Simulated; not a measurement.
## Deformation potentials of Cs2AgBiF6 (Fm-3m) by GW

Aim: how the gap of Cs2AgBiF6 (Fm-3m) follows strain, by a semilocal functional, a hybrid and G0W0.

Method: a semilocal functional, HSE06 and G0W0, plane waves, PAW.

In doubt: one-shot GW on d or f shells is unsure (step 4), so the values of those runs are not to be relied on.

**1. The starting structure**

The structure is cubic, space group Fm-3m (No. 225). The conventional cell has a = 9.348 Å, b = 9.348 Å, c = 9.348 Å, α = 90.00°, β = 90.00°, γ = 90.00°. Cs has 12 F at 3.31 Å nearest. Nearest to Ag lie 6 F at 2.42 Å. Nearest to Bi lie 6 F at 2.26 Å. Nearest to F lie 1 Bi at 2.26 Å and 1 Ag at 2.42 Å and 4 Cs at 3.31 Å. Farther neighbours and most contacts between anions are not listed.

As a file:

```cif
data_structure
_symmetry_space_group_name_H-M 'P 1'
_symmetry_Int_Tables_number 1
_cell_length_a 6.6101
_cell_length_b 6.6101
_cell_length_c 6.6101
_cell_angle_alpha 60.000
_cell_angle_beta 60.000
_cell_angle_gamma 60.000
_cell_volume 204.23
loop_
_atom_site_label
_atom_site_type_symbol
_atom_site_fract_x
_atom_site_fract_y
_atom_site_fract_z
_atom_site_occupancy
Cs1 Cs 0.75000 0.75000 0.75000 1
Cs2 Cs 0.25000 0.25000 0.25000 1
Ag3 Ag 0.50000 0.50000 0.50000 1
Bi4 Bi 0.00000 0.00000 0.00000 1
F5 F 0.75873 0.24127 0.24127 1
F6 F 0.24127 0.24127 0.75873 1
F7 F 0.24127 0.75873 0.75873 1
F8 F 0.24127 0.75873 0.24127 1
F9 F 0.75873 0.24127 0.75873 1
F10 F 0.75873 0.75873 0.24127 1
```

The start is the Materials Project's (PBE, PBE+U or r2SCAN) relaxed structure. Spin-orbit coupling is left out unless a step names it.

**2. Unstrained: relaxing the ions**

A relaxation at this level of theory: leftover forces would pass straight into the levels.

This step: DFT, PBE, plane waves, PAW; PAW set soft_1.

The input, input.yaml:

```yaml
crystal:
  lattice:
    - [0.0, 4.6740694725, 4.6740694725]
    - [4.6740694725, 0.0, 4.6740694725]
    - [4.6740694725, 4.6740694725, 0.0]
  atoms:
    - { symbol: Cs, position: [0.75, 0.75, 0.75] }
    - { symbol: Cs, position: [0.25, 0.25, 0.25] }
    - { symbol: Ag, position: [0.5, 0.5, 0.5] }
    - { symbol: Bi, position: [0.0, 0.0, 0.0] }
    - { symbol: F, position: [0.75872864, 0.24127136, 0.24127136] }
    - { symbol: F, position: [0.24127136, 0.24127136, 0.75872864] }
    - { symbol: F, position: [0.24127136, 0.75872864, 0.75872864] }
    - { symbol: F, position: [0.24127136, 0.75872864, 0.24127136] }
    - { symbol: F, position: [0.75872864, 0.24127136, 0.75872864] }
    - { symbol: F, position: [0.75872864, 0.75872864, 0.24127136] }
kpoints:
  mp_grid: { grid: [4, 4, 4] }
hamiltonian:
  xc: pbe
  pseudopotentials: { kind: paw, paw: { folder: soft_1 } }
scf:
  occupations: { method: fermi_dirac, width: 0.02 }
relax:
  f_tol: 0.01
```

Run with:

```bash
$ dft run input.yaml --threads 2 --pin off --max-ram 92160MiB --backend cuda --events-out ev --progress --plain --runs-dir out --devices 1 --max-vram 13GiB
```

Numbers of over 12 decimals in the logs are rounded to 6 here.

What it wrote:

```text
GPUs: using 1 of 1 available (devices: 1).
Engine: dft, x86_64-unknown-linux-gnu
Pseudopotentials: kind: paw
Pseudopotential: Cs, paw, valence charge 9, recommended cutoff 420 eV (normal), soft_1/Cs.paw
Pseudopotential: Ag, paw, valence charge 19, recommended cutoff 420 eV (normal), soft_1/Ag.paw
Pseudopotential: Bi, paw, valence charge 15, recommended cutoff 420 eV (normal), soft_1/Bi.paw
Pseudopotential: F, paw, valence charge 7, recommended cutoff 420 eV (normal), soft_1/F.paw
Functional definition: PBE
  parameter kappa = 0.804
  parameter beta = 0.066725
  exchange = pbe_x(kappa = kappa, mu = beta*pi^2/3)
  correlation = pbe_c(beta = beta)
device memory: the entry about to start is reckoned to put 2.8 GiB on a device that reports 36.2 GiB free (of which the cap on the GPU budget leaves the run 13.0 GiB)
GPU FFT provider: cuFFT
GPU libraries: cuBLAS 13.8.2, cuFFT 12.4.0, cuSOLVER 12.3.4
Crystal: 10 atoms, lattice volume = 204.228 Å³
Basis set: ecut = 420 eV, 4015 PW (Γ), exchange–correlation on 90×90×90 points (8 copies of the dense FFT grid, shifted against one another)
Bands: 57, of which v1, the nominal top of the filled ones, is band 47 counted from 1 (46 counted from 0)
Symmetry: 48 space group operations
Space group: Fm-3m (ITA 225), of the structure as read, at distance tolerance 5.9e-5 Å
k-points: 8 of 64
Non-local potential: Cs, projectors of the file, l = 0: 3, l = 1: 2, l = 2: 2, l = 3: 2
Non-local potential: Ag, projectors of the file, l = 0: 3, l = 1: 2, l = 2: 2, l = 3: 1
Non-local potential: Bi, projectors of the file, l = 0: 2, l = 1: 2, l = 2: 2, l = 3: 1
Non-local potential: F, projectors of the file, l = 0: 2, l = 1: 2, l = 2: 1
PAW form: soft (Blöchl's): semilocal exchange-correlation on the pseudo side does not see the compensation charge
PAW one-centre angular grid: Cs, 194 points (default); XC on 64 Gauss nodes
PAW one-centre angular grid: Ag, 590 points (default); XC on 64 Gauss nodes
PAW one-centre angular grid: Bi, 590 points (default); XC on 64 Gauss nodes
PAW one-centre angular grid: F, 110 points (default); XC on 64 Gauss nodes
Initial density: superposition of atomic densities (chi_scale 0.1, normalization cell, long waves kept (reshape's long-wave potential 0.01 eV rms))
Initial wavefunctions: pseudopotential atomic-orbital guess
GPU buffer pool allocated for 91125 grid points (all kernels)
GPU transforms: local potential and band sums: pruned to the plane-wave sphere, on 45×45×45
Functional: x = pbe(κ = 0.804, μ = 0.219515), c = pbe(β = 0.066725)
SCF iter   1: F=—  HF=-36200.991740 eV  |F-HF|=—  |Δ(HF+E_count)|=         —  Δρ=1.60e-1  dr2=4.74e1  ethr=3.10e-3  ⟨swp⟩=8.9  Hψ=1970  notcnv=0
[...]
SCF iter   8: F=—  HF=-36188.083477 eV  |F-HF|=—  |Δ(HF+E_count)|=   1.63e-5  Δρ=3.45e-5  dr2=3.17e-6  ethr=4.08e-8  ⟨swp⟩=2.0  Hψ=798  notcnv=0  defer=34
SCF iter   9: F=-36188.083477 eV  HF=-36188.083477 eV  |F-HF|=1.13e-7  |Δ(HF+E_count)|=   4.34e-7  Δρ=7.59e-6  dr2=1.52e-7  ethr=2.66e-9  ⟨swp⟩=4.0  Hψ=1434  notcnv=0
SCF 1 converged in 9 iterations: F = -36188.083477 eV  dr2 = 1.52e-7
[...]
relax step   1: F+E_penalty+E_count = -36188.08347747 eV  Δ(F+E_penalty+E_count) = +0.000e0 eV  max|allowed force component| = 8.122e-2 eV/Å  Δτ_max = 0.0000 Å  (9 SCF iters, dr2 threshold 2.50e-6 eV, accepted)
[...]
relax step   2: F+E_penalty+E_count = -36188.08462186 eV  Δ(F+E_penalty+E_count) = -1.144e-3 eV  max|allowed force component| = 3.245e-2 eV/Å  Δτ_max = 0.0079 Å  (5 SCF iters, dr2 threshold 4.12e-7 eV, accepted)
[...]
relax step   3: F+E_penalty+E_count = -36188.08484440 eV  Δ(F+E_penalty+E_count) = -2.225e-4 eV  max|allowed force component| = 4.678e-5 eV/Å  Δτ_max = 0.0023 Å  (4 SCF iters, accepted)
SCF converged after 4 iterations
Free energy (F): -36188.084844 eV
Harris-Foulkes:  -36188.084844 eV  (|F-HF|=2.46e-8)
Internal energy: -36188.084844 eV  (E = F + TS)
E sigma→0 (E₀):  -36188.084844 eV
Fermi energy:    7.388039 eV
--- Per-component energies (eV) ---
  E_band       = -769.600111
  E_kinetic    = 2194.989492
  E_local      = -9607.522695  (includes V_loc(G=0)·N_el)
  E_nonlocal   = 1012.958558
  E_hartree    = 4037.968098
  E_xc         = -1135.161059
  E_vxc        = -1203.585830  (∫ρ·V_xc dr)
  E_paw        = -25966.875409  (= ΣΔE_a)
  E_vpaw       = -1242.375184  (= ΣTr[D̂ρ^β])
  E_aug_tail   = 0.004667  (compensation charges beyond the density's cutoff)
  E_ewald      = -6724.446496
  E_smearing   = -0.000000  (= −TS)
  E_closure    = -0.000000  (closes the sum)
  Σ components = -36188.084844   (vs F -36188.084844, Δ=0.00e0)
--- Forces (eV/Å), atoms counted from 1 ---
  atom   1  Cs     0.00000000    -0.00000000     0.00000000
  atom   2  Cs     0.00000000     0.00000000    -0.00000000
  atom   3  Ag     0.00000000    -0.00000000     0.00000000
  atom   4  Bi    -0.00000000     0.00000000    -0.00000000
  atom   5  F     -0.00004678    -0.00000000     0.00000000
  atom   6  F     -0.00000000     0.00000000    -0.00004678
  atom   7  F      0.00004678     0.00000000     0.00000000
  atom   8  F      0.00000000    -0.00004678    -0.00000000
  atom   9  F      0.00000000     0.00004678    -0.00000000
  atom  10  F      0.00000000    -0.00000000     0.00004678
  max |Σ_I F_I| component: 2.91e-18 eV/Å
--- Relaxed structure (3 steps of the walk, 3 accepted, 0 SCFs on fresh bases) ---
  F+E_penalty+E_count = -36188.08484440 eV   max|allowed force component| = 4.678e-5 eV/Å
  atoms:
    - { symbol: Cs, position: [0.750000, 0.750000, 0.750000] }
    - { symbol: Cs, position: [0.250000, 0.250000, 0.250000] }
    - { symbol: Ag, position: [0.500000, 0.500000, 0.500000] }
    - { symbol: Bi, position: [0, 0, 0] }
    - { symbol: F, position: [0.758126, 0.241874, 0.241874] }
    - { symbol: F, position: [0.241874, 0.241874, 0.758126] }
    - { symbol: F, position: [0.241874, 0.758126, 0.758126] }
    - { symbol: F, position: [0.241874, 0.758126, 0.241874] }
    - { symbol: F, position: [0.758126, 0.241874, 0.758126] }
    - { symbol: F, position: [0.758126, 0.758126, 0.241874] }
```

It took 17 s on 1 × NVIDIA H100 80GB HBM3 (shared by 6 runs) with 2 threads of AMD EPYC 7R13 (Zen 3), shared host; peak memory 0.98 GiB.

The steps of the relaxation:

```tsv
step	energy less that of the first step (eV)	largest force component (eV/Å)
1	0.0000	0.0812
2	-0.0011	0.0325
3	-0.0014	0.0000
```

The run keeps the 48 symmetry operations that it works with, so distortions that break them were not tested.

**3. Unstrained: PBE**

The input, input.yaml:

```yaml
crystal:
  lattice:
    - [0.0, 4.6740694725, 4.6740694725]
    - [4.6740694725, 0.0, 4.6740694725]
    - [4.6740694725, 4.6740694725, 0.0]
  atoms:
    - { symbol: Cs, position: [0.75, 0.75, 0.75] }
    - { symbol: Cs, position: [0.25, 0.25, 0.25] }
    - { symbol: Ag, position: [0.5, 0.5, 0.5] }
    - { symbol: Bi, position: [0.0, 0.0, 0.0] }
    - { symbol: F, position: [0.7581260763, 0.2418739237, 0.2418739237] }
    - { symbol: F, position: [0.2418739237, 0.2418739237, 0.7581260763] }
    - { symbol: F, position: [0.2418739237, 0.7581260763, 0.7581260763] }
    - { symbol: F, position: [0.2418739237, 0.7581260763, 0.2418739237] }
    - { symbol: F, position: [0.7581260763, 0.2418739237, 0.7581260763] }
    - { symbol: F, position: [0.7581260763, 0.7581260763, 0.2418739237] }
kpoints:
  mp_grid: { grid: [4, 4, 4] }
  band_path:
    path:
      - [0.0, 0.0, 0.0]
      - [0.5, 0.0, 0.5]
      - [0.625, 0.25, 0.625]
      - [0.375, 0.375, 0.75]
      - [0.5, 0.5, 0.5]
      - [0.5, 0.25, 0.75]
      - [0.5, 0.4, 0.6]
    npoints: 1
hamiltonian:
  xc: pbe
  pseudopotentials: { kind: paw, paw: { folder: soft_1 } }
scf:
  occupations: { method: fermi_dirac, width: 0.02 }
  n_extra_bands: 7
output:
  eigenvalues: true
  forces: true
  stress: true
  write_density: true
  write_potential: true
  elf: true
  volumetric_format: npy
```

What it wrote:

```text
[...]
GPUs: using 1 of 1 available (devices: 1).
[...]
GPU FFT provider: cuFFT
GPU libraries: cuBLAS 13.8.2, cuFFT 12.4.0, cuSOLVER 12.3.4
Crystal: 10 atoms, lattice volume = 204.228 Å³
Basis set: ecut = 420 eV, 4015 PW (Γ), exchange–correlation on 90×90×90 points (8 copies of the dense FFT grid, shifted against one another)
Bands: 54, of which v1, the nominal top of the filled ones, is band 47 counted from 1 (46 counted from 0)
Symmetry: 48 space group operations
[...]
k-points: 8 of 64
[...]
GPU buffer pool allocated for 91125 grid points (all kernels)
[...]
SCF iter   1: F=—  HF=-36200.988808 eV  |F-HF|=—  |Δ(HF+E_count)|=         —  Δρ=1.60e-1  dr2=4.74e1  ethr=3.10e-3  ⟨swp⟩=9.5  Hψ=1849  notcnv=0
[...]
SCF iter  10: F=-36188.084844 eV  HF=-36188.084844 eV  |F-HF|=1.91e-8  |Δ(HF+E_count)|=   1.67e-7  Δρ=2.41e-6  dr2=1.59e-8  ethr=1.06e-10  ⟨swp⟩=16.6  Hψ=3291  notcnv=0
SCF 1 converged in 10 iterations: F = -36188.084844 eV  dr2 = 1.59e-8
[...]
NSCF: frozen V_eff on 7 k-points
SCF converged after 10 iterations
Free energy (F): -36188.084844 eV
[...]
Internal energy: -36188.084844 eV  (E = F + TS)
E sigma→0 (E₀):  -36188.084844 eV
Fermi energy:    7.388193 eV
[...]
--- Forces (eV/Å), atoms counted from 1 ---
  atom   1  Cs     0.00000000    -0.00000000     0.00000000
  atom   2  Cs     0.00000000     0.00000000     0.00000000
  atom   3  Ag     0.00000000    -0.00000000     0.00000000
  atom   4  Bi     0.00000000    -0.00000000    -0.00000000
  atom   5  F     -0.00007735     0.00000000     0.00000000
  atom   6  F      0.00000000    -0.00000000    -0.00007735
  atom   7  F      0.00007735     0.00000000    -0.00000000
  atom   8  F     -0.00000000    -0.00007735     0.00000000
  atom   9  F     -0.00000000     0.00007735     0.00000000
  atom  10  F     -0.00000000     0.00000000     0.00007735
  max |Σ_I F_I| component: 1.61e-18 eV/Å
--- Stress (GPa, compression-positive) ---
        2.458082      -0.000000      -0.000000
       -0.000000       2.458082       0.000000
        0.000000      -0.000000       2.458082
  P = ⅓ Tr σ = 2.4581 GPa (24.581 kbar)
--- Band table (eV; the first three rows and the last of 8) ---
  k-point 0: bands = [... 43 lower, 4.6161, 4.6161, 5.4773, 5.4773, 9.4605, 9.4605, 9.4605, 9.8523, ... 3 higher]
  k-point 1: bands = [... 43 lower, 4.6293, 4.6293, 5.3216, 5.3216, 8.9538, 9.8744, 9.8744, 10.9441, ... 3 higher]
  k-point 2: bands = [... 43 lower, 4.6379, 4.6379, 5.1785, 5.1785, 8.7319, 10.3519, 10.3519, 11.7813, ... 3 higher]
  k-point 7: bands = [... 43 lower, 4.6449, 4.6821, 5.2695, 5.9510, 9.7077, 10.0933, 10.0933, 10.8788, ... 3 higher]
```

Wall time 12 s (1 × NVIDIA H100 80GB HBM3 (shared by 6 runs) with 2 threads); peak memory 1 GiB; 10 s of CPU time.

Numbers from this step:

```yaml
pressure: 2.458 GPa
gap: 2.682 eV
valence_top_at: X
conduction_bottom_at: L
least_direct_gap: 3.448 eV
```

The gap is indirect, with the least direct gap 0.77 eV higher.

**4. Unstrained: G0W0**

G0W0 replaces the xc potential by the self-energy, built once from these orbitals. Only a window of levels is corrected, while the sums run over the empty bands that the input names. This step takes PAW set soft_1 files.

This step: G0W0 on PBE, plane waves, PAW; PAW set soft_1.

input.yaml, the sections that differ from step 3:

```yaml
kpoints:
  mp_grid: { grid: [2, 2, 2] }
scf:
  occupations: { method: fixed }
gw:
  n_empty_bands: 768
  ecut_chi: 140
  qp_bands: [v3, c3]
  qp_kpoints: band_edges
  screening: { model: contour_deformation }
# crystal, hamiltonian: as in step 3
# output: removed
```

What it wrote:

```text
GPUs: using 1 of 1 available (devices: 1).
[...]
GPU FFT provider: cuFFT
GPU libraries: cuBLAS 13.8.2, cuFFT 12.4.0, cuSOLVER 12.3.4
Crystal: 10 atoms, lattice volume = 204.228 Å³
Basis set: ecut = 420 eV, 4015 PW (Γ)
Bands: 57, of which v1, the nominal top of the filled ones, is band 47 counted from 1 (46 counted from 0)
Symmetry: 48 space group operations
[...]
k-points: 3 of 8
[...]
GPU buffer pool allocated for 91125 grid points (all kernels)
[...]
SCF iter   1: F=—  HF=-36200.805100 eV  |F-HF|=—  |Δ(HF+E_count)|=         —  Δρ=1.58e-1  dr2=4.63e1  ethr=3.10e-3  ⟨swp⟩=5.0  Hψ=562  notcnv=0  defer=15
[...]
SCF iter  10: F=-36188.047894 eV  HF=-36188.047894 eV  |F-HF|=1.43e-8  |Δ(HF+E_count)|=   1.47e-7  Δρ=2.02e-6  dr2=1.16e-8  ethr=1.06e-10  ⟨swp⟩=11.3  Hψ=689  notcnv=0
SCF 1 converged in 10 iterations: F = -36188.047894 eV  dr2 = 1.16e-8
[...]
G₀W₀ screening: q 1/3
[... further progress lines ...]
[...]
SCF converged after 10 iterations
Free energy (F): -36188.047894 eV
[...]
Internal energy: -36188.047894 eV  (E = F + TS)
E sigma→0 (E₀):  -36188.047894 eV
Fermi energy:    6.062197 eV
[...]
--- Band table (eV) ---
  k-point 0: bands = [... 43 lower, 4.6279, 4.6279, 5.4906, 5.4906, 9.4623, 9.4623, 9.4623, 9.8569, ... 6 higher]
  k-point 1: bands = [... 43 lower, 4.6497, 4.6497, 5.1911, 5.1911, 8.7351, 10.3548, 10.3548, 11.7863, ... 6 higher]
  k-point 2: bands = [... 43 lower, 4.6939, 4.6939, 5.4937, 6.0622, 9.8598, 10.1994, 10.2965, 10.2965, ... 6 higher]
--- G₀W₀: contour deformation, 7 samples at zero and on the imaginary axis and 1 off it, 8 q-points, 768 empty bands' worth ---
  eigenvalues of the whole cell's RPA ε∞ on this k-mesh (on a slab, of 1 + 4πα/V) = 2.9073, 2.9073, 2.9073; static W/v taken at q = 0 is 0.343965
  bands read: the sum over 815 bands ends inside a degenerate multiplet in 1 slot, whose members it reads at an even weight; the widest, k=0: bands 814 to 816 (counted from 1) at 2/3 each
  gw.qp_kpoints: band_edges: 3 of 3 stored k-points solved, in 1 pass; an edge of the gap read off the rows below is read off those points alone
    ik  band        ε_KS         Σx   Σc(E_QP)       V_xc       Z   E_QP_lin       E_QP  E_QP is
     0    45      4.6279   -34.8102     5.2356   -27.9773  0.7425     2.9483     3.0306  root
     0    46      5.4906   -35.9283     5.2268   -29.2461  0.7480     3.9773     4.0352  root
     0    47      5.4906   -35.9283     5.2268   -29.2461  0.7480     3.9773     4.0352  root
     0    48      9.4623    -9.0925    -3.3569   -13.3479  0.8261    10.3716    10.3608  root
     0    49      9.4623    -9.0925    -3.3569   -13.3479  0.8261    10.3716    10.3608  root
     0    50      9.4623    -9.0925    -3.3569   -13.3479  0.8261    10.3716    10.3608  root
     1    45      4.6497   -34.8577     5.2462   -28.0216  0.7426     2.9788     3.0597  root
     1    46      5.1911   -35.1539     5.1528   -28.5154  0.7436     3.6343     3.7055  root
[...]
2    47      6.0622   -34.3159     4.5132   -28.5598  0.7613     4.7880     4.8193  root
     2    48      9.8598   -10.9591    -3.1260   -15.0862  0.8164    10.8753    10.8609  root
     2    49     10.1994    -9.4134    -3.9667   -14.3691  0.8051    11.2072    11.1884  root
     2    50     10.2965   -11.7521    -3.3835   -16.2334  0.8073    11.4155    11.3942  root
```

The job ended after 20 s (1 × NVIDIA H100 80GB HBM3 (shared by 6 runs) with 2 threads; peak memory 1.6 GiB).

Numbers from this step:

* bands summed: 815
* RPA ε∞ on this mesh (eigenvalues): 2.907, 2.907, 2.907
* plane waves in the screening matrix: 749
* q-points in the mesh: 8
* G0W0 gap on the mesh: 4.779 eV
* k of the valence top: 0, -0.5, -0.5
* k of the conduction bottom: 0, 0, -0.5
* starting gap on the mesh: 2.673 eV
* Z at the valence top: 0.7613
* Z at the conduction bottom: 0.8256
* least direct G0W0 gap on the computed points: 5.893 eV

The gap on the mesh goes from 2.67 eV to 4.78 eV, a correction of +2.11 eV. Between the two edge states, bare exchange in place of the xc potential would open the gap by 10.29 eV, and correlation takes back 8.18 eV.

[end of part 1 of 4]

[Paths, hosts, dates, memory and timing lines, banners, echoed tables and standing remarks are left out of the program output.]

[Logs are printed without paths, hosts, clocks, repeated set-up lines and the standing remarks that a program may print on its own settings, such as how far it seeks lower states.]

[Runs of the session that timed out or met a known fault of the program may be left out.]

[Cells called generated may have been cut or substituted from an entry of the Crystallography Open Database or the Materials Project.]

[Hosts, paths, dates, database ids (printed as entryN), source tags and the programs' standing remarks are cut or masked in the printed files.]
